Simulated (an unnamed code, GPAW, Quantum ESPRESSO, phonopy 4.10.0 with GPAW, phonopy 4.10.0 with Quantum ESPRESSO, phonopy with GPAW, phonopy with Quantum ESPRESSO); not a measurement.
**BaSnSe3 (Pm-3m): zone-centre modes from displaced atoms**

Aim: the zone-centre modes of BaSnSe3 (Pm-3m) from the forces on displaced atoms, in more than one program.

Method: DFT PBEsol, plane waves, GBRV ultrasoft pseudopotentials (first level), in Quantum ESPRESSO 7.5.

The structure was built from a prototype and need not be the compound's stable phase.

### Step 1. The starting structure

Symmetry: Pm-3m, No. 221, cubic system. Conventional cell: a = 5.645 Å, b = 5.645 Å, c = 5.645 Å, α = 90.00°, β = 90.00°, γ = 90.00°. Ba has 12 Se at 3.99 Å nearest. Nearest to Sn lie 6 Se at 2.82 Å. Nearest to Se lie 2 Sn at 2.82 Å and 4 Ba at 3.99 Å. Farther neighbours and most contacts between anions are not listed.

### Step 2. A probe with smearing

A cheap run with smearing and empty bands tells whether the crystal has a gap, which sets the smearing width and the k meshes later on.

This step: DFT PBEsol, scalar-relativistic, plane waves, PAW; PAW set soft_1 (unnamed code).

Contents of input.yaml:

```yaml
crystal:
  lattice:
    - [5.6454, 0.0, 0.0]
    - [0.0, 5.6454, 0.0]
    - [0.0, 0.0, 5.6454]
  atoms:
    - { symbol: Ba, position: [0.0, 0.0, 0.0] }
    - { symbol: Sn, position: [0.5, 0.5, 0.5] }
    - { symbol: Se, position: [0.5, 0.5, 0.0] }
    - { symbol: Se, position: [0.5, 0.0, 0.5] }
    - { symbol: Se, position: [0.0, 0.5, 0.5] }
kpoints:
  mp_grid: { grid: [4, 4, 4] }
hamiltonian:
  xc: pbesol
  pseudopotentials: { kind: paw, paw: { folder: soft_1 }, xc_functional: pbe }
scf:
  occupations: { method: gaussian, width: 0.1 }
output:
  forces: true
  stress: true
  eigenvalues: true
```

Command:

```bash
$ dft run input.yaml --threads 4 --pin off --max-ram 9216MiB --backend cpu --events-out ev --progress --plain --runs-dir out
```

Planned after this: the level's own cell, Quantum ESPRESSO PBEsol; displaced cells, Quantum ESPRESSO PBEsol (own cell); from forces to phonons, Quantum ESPRESSO PBEsol (own cell); forces on displaced atoms, GPAW LDA dzp; from forces to phonons, GPAW LDA dzp; the two compared: Quantum ESPRESSO PBEsol GBRV ultrasoft 40 (own cell) and GPAW LDA dzp; the ladder. Settings of the main run: X PBEsol, P GBRV ultrasoft, cutoff 40 Ry, smearing width 0.00735 Ry, 6×6×6 k-mesh, own relaxed cell on, 1×1×1 supercell, displacement 0.02 Å, n displaced cells 3.

What does the calculation give for the highest and lowest optical mode, Quantum ESPRESSO PBEsol GBRV ultrasoft 40 (own cell); and highest optical zone-centre mode (first level)?

With Quantum ESPRESSO PBEsol the optical modes of BaSnSe3 at the zone centre run from 64i to 206 cm⁻¹, so the structure is a saddle point at this level. In the first level's cell, GPAW LDA dzp misses Quantum ESPRESSO PBEsol GBRV ultrasoft 40 by 5.0 % of its highest frequency (root mean square). Imaginary modes count as negative numbers here; near zero a small change of the force constants moves a frequency far, so these shares overstate differences in soft modes and another measure could rank the levels otherwise.

| Item | Value |
| --- | --- |
| highest and lowest optical mode, Quantum ESPRESSO PBEsol GBRV ultrasoft 40 (own cell) | 206 and -64 cm⁻¹ |
| highest and lowest optical mode, GPAW LDA dzp | 214 and -64 cm⁻¹ |
| highest optical zone-centre mode (no LO-TO term) (first level) | 206.1 cm⁻¹ |

The levels ran on unlike k meshes (6×6×6 and 8×8×8), which enters the differences in a metal. The forces of GPAW LDA dzp don't sum to zero, a ripple of the grid, which takes part in the differences above. Every level has imaginary modes at the zone centre, so this structure is a saddle point. These are harmonic frequencies at zero temperature: anharmonic shifts and linewidths and thermal expansion are left out. Spin-orbit coupling is left out, which can matter for the heavy elements here. The functional closes or nearly closes the gap here, so the crystal was run with smearing as for a metal, whatever it is in nature. The unnamed code's run uses PAW files made for PBE under another functional. The structure is a hypothetical one, built on a prototype. The electrons are smeared by 0.1 eV in the forces, which acts like an electron temperature; in a metal or semimetal, modes can move by several per cent with it and with the k mesh.

Measured cost of this study's runs, whether or not they are used above (BaSnSe3, 5 atoms), on shared hosts:

| program | run | level | k-mesh | cutoff | basis | supercell | hardware | wall time |
| --- | --- | --- | --- | --- | --- | --- | --- | --- |
| unnamed code | SCF | PBEsol | 4×4×4 | 420 eV | – | – | 4 threads of Arm Neoverse V1 | 2.1 s |

[Host names and launcher messages were left out of these logs when they were recorded.]

[Logs are printed without paths, hosts, clocks, repeated set-up lines and the standing remarks that a program may print on its own settings, such as how far it seeks lower states.]

[Hosts, paths, dates, database ids (printed as entryN), source tags and the programs' standing remarks are cut or masked in the printed files.]
